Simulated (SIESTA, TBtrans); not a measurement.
# SZP against a PBE, DZP reference: layers and gaps between bulk metals

How far does the conductance move between the reference level (PBE, DZP, the Hamiltonian of a periodic cell) and SZP, and what does the change save or cost?

Set-up. SIESTA 5.4.2 with TranSIESTA and TBtrans: numerical atomic orbitals, PseudoDojo norm-conserving files converted to PSML, energy shift 0.01 Ry unless named, half-infinite leads by self-energies, 300 K. The conductance is the thermal mean of T(E) in units of G0 = 2e²/h for one cell. Reference: PBE, DZP, the Hamiltonian of a periodic cell. Compared level: one orbital a valence shell with polarisation, also from a periodic cell. Both levels of a row ran on one geometry, relaxed or as built as listed.

Results:

```
row                                                             junction  relaxed  channels of the lead, reference  G (G0), reference  G (G0), SZP  ratio  r.m.s. difference of T(E), ±0.6 eV  core-min, reference  core-min, SZP
  1                             5 layers of VN(001) between V(100) leads      yes                             2.54              0.530        0.517  0.974                               0.029                   63             24
  2     7 atomic layers of Ge(001), Ge-terminated, between Au(100) leads      yes                             1.92              0.416        0.413  0.992                              0.0079                   37             13
  3   5 atomic layers of GaAs(001), As-terminated, between Fe(100) leads      yes                             2.89              0.299        0.294  0.983                               0.036                  230             89
  4   11 atomic layers of GaSb(001), Sb-terminated, between W(100) leads      yes                             2.57              0.101        0.102   1.01                               0.018                   52             21
  5    17 atomic layers of Ge(001), Ge-terminated, between Au(100) leads      yes                             1.92             0.0796       0.0702  0.881                              0.0081                   57             22
  6  13 atomic layers of GaAs(001), As-terminated, between Pt(100) leads      yes                             4.12             0.0330       0.0302  0.916                              0.0062                  260             95
  7  21 atomic layers of GaAs(001), As-terminated, between Au(100) leads      yes                             1.83             0.0176       0.0163  0.928                              0.0058                   66             29
  8                           3 layers of MgO(001) between Pt(100) leads      yes                             2.13            0.00799       0.0101   1.26                              0.0018                   19            8.6
  9     9 atomic layers of CdS(001), S-terminated, between Au(100) leads      yes                             1.92            0.00426      0.00246  0.578                              0.0029                   79             31
```

**Answer.** 6 of the 9 junctions come within 10 % of PBE with DZP, and 9 within a factor of 2. The geometric mean of the ratios, exp of the mean of their logarithms, is exp(−0.072) = 0.931, so SZP leans low here: 7 of 9 ratios lie on that side of 1; without the row that departs most the mean is 0.988. The largest departure in the logarithm is row 9 (9 atomic layers of CdS(001), S-terminated, between Au(100) leads), a ratio of 0.578. The cost is 0.36 to 0.45 times that of the reference, 0.38 at the median.

Caveats: DZP is a reference here, not the truth: the basis is incomplete, most of all across vacuum, semilocal functionals misplace levels, and spin-orbit coupling is left out. Row 3 is spin-polarised from a ferromagnetic start (T and channels are means of the spins), the others not. Films keep the lead's in-plane lattice, and transverse meshes can differ between rows. Times come from shared hosts. Of the 1065 sessions of this class, the number left out whole is 284, for an early edition of the runs, faulty files, no convergence, a gapped lead or one at a band edge, G over 15 % from T(E_F), a Fermi level near vacuum, forces over 9 eV/Å or a relaxation far from its end, over 0.1 electron out of balance, couplings past the next layer or a poor join to the electrodes, a rerun that disagreed, or no guest. 242 sessions, partly the same, have records that are kept apart from joined tables.

Wall times in the study that this comes from, which may hold more runs than are used here, on shared hosts:

| program | run | level | formula | atoms | k-mesh | basis | transverse mesh | hardware | runs | wall time |
| --- | --- | --- | --- | --- | --- | --- | --- | --- | --- | --- |
| SIESTA | relaxation | PBE | V22N5; Ge7Au26; Ga10As11Au26 | 27 to 47 | 3×3×1 to 4×4×1 | DZP | – | 4 MPI ranks of Arm Neoverse V2 | 3 | 7.6 to 9.7 min each |
| SIESTA | SCF | PBE | various | 6 to 47 | 6×6×2 to 10×10×2 | DZP; SZP | 8×8 to 18×18 | 4 MPI ranks of Arm Neoverse V2 | 12 | 6.7 s to 14 min each |
| TBtrans | transmission | PBE | V22N5; Ge7Au26; Ga10As11Au26 | 27 to 47 | 6×6×2 to 10×10×2 | DZP; SZP | 8×8 to 18×18 | 4 MPI ranks of Arm Neoverse V2 | 6 | 52 s to 4.6 min each |
| SIESTA | relaxation | PBE, spin-polarised | Ga2Fe34As3 | 39 | 3×3×1 | DZP | – | 4 MPI ranks of Arm Neoverse V2 | 1 | 31 min |
| SIESTA | SCF | PBE, spin-polarised | Fe; Ga2Fe34As3 | 12 to 39 | 6×6×2 | DZP; SZP | 12×12 | 4 MPI ranks of Arm Neoverse V2 | 4 | 43 s to 26 min each |
| TBtrans | transmission | PBE, spin-polarised | Ga2Fe34As3 | 39 | 6×6×2 | DZP; SZP | 12×12 | 4 MPI ranks of Arm Neoverse V2 | 2 | 10 to 31 min each |
| SIESTA | relaxation | PBE | Ga5Sb6W26; Mg3Pt13O3 | 19 to 37 | 4×4×1 to 6×6×2 | DZP | – | 4 MPI ranks of Arm Neoverse V1 | 2 | 7.7 to 20 min each |
| SIESTA | SCF | PBE | various | 4 to 37 | 6×6×2 to 10×10×2 | DZP; SZP | 12×12 to 18×18 | 4 MPI ranks of Arm Neoverse V1 | 8 | 7.8 s to 8.6 min each |
| TBtrans | transmission | PBE | Ga5Sb6W26; Mg3Pt13O3 | 19 to 37 | 6×6×2 to 10×10×2 | DZP; SZP | 12×12 to 18×18 | 4 MPI ranks of Arm Neoverse V1 | 4 | 29 s to 4 min each |
| SIESTA | relaxation | PBE | Ge17Au26 | 43 | 3×3×1 | DZP | – | 4 MPI ranks of Intel Xeon Gold 6455B (Sapphire Rapids) | 1 | 5.3 min |
| SIESTA | SCF | PBE | Au; Ge17Au26 | 8 to 43 | 6×6×2 | DZP; SZP | 12×12 | 4 MPI ranks of Intel Xeon Gold 6455B (Sapphire Rapids) | 4 | 7.7 s to 9.9 min each |
| TBtrans | transmission | PBE | Ge17Au26 | 43 | 6×6×2 | DZP; SZP | 12×12 | 4 MPI ranks of Intel Xeon Gold 6455B (Sapphire Rapids) | 2 | 80 s to 4 min each |
| SIESTA | relaxation | PBE | Ga6As7Pt26 | 39 | 4×4×1 | DZP | – | 8 MPI ranks of Arm Neoverse N1 | 1 | 19 min |
| SIESTA | SCF | PBE | Pt; Ga6As7Pt26 | 8 to 39 | 8×8×2 | DZP; SZP | 14×14 | 8 MPI ranks of Arm Neoverse N1 | 4 | 13 s to 25 min each |
| TBtrans | transmission | PBE | Ga6As7Pt26 | 39 | 8×8×2 | DZP; SZP | 14×14 | 8 MPI ranks of Arm Neoverse N1 | 2 | 2.6 to 7.5 min each |
| SIESTA | relaxation | PBE | Cd4Au26S5 | 35 | 3×3×1 | DZP | – | 4 MPI ranks of Arm Neoverse N1 | 1 | 7.3 min |
| SIESTA | SCF | PBE | Au; Cd4Au26S5 | 8 to 35 | 6×6×2 | DZP; SZP | 12×12 | 4 MPI ranks of Arm Neoverse N1 | 4 | 14 s to 9.4 min each |
| TBtrans | transmission | PBE | Cd4Au26S5 | 35 | 6×6×2 | DZP; SZP | 12×12 | 4 MPI ranks of Arm Neoverse N1 | 2 | 3.3 to 9.9 min each |

Each time is that of one step. Some steps read the files of earlier runs, which need not all be listed here.

[Logs are printed without paths, hosts, clocks, repeated set-up lines and the standing remarks that a program may print on its own settings, such as how far it seeks lower states.]
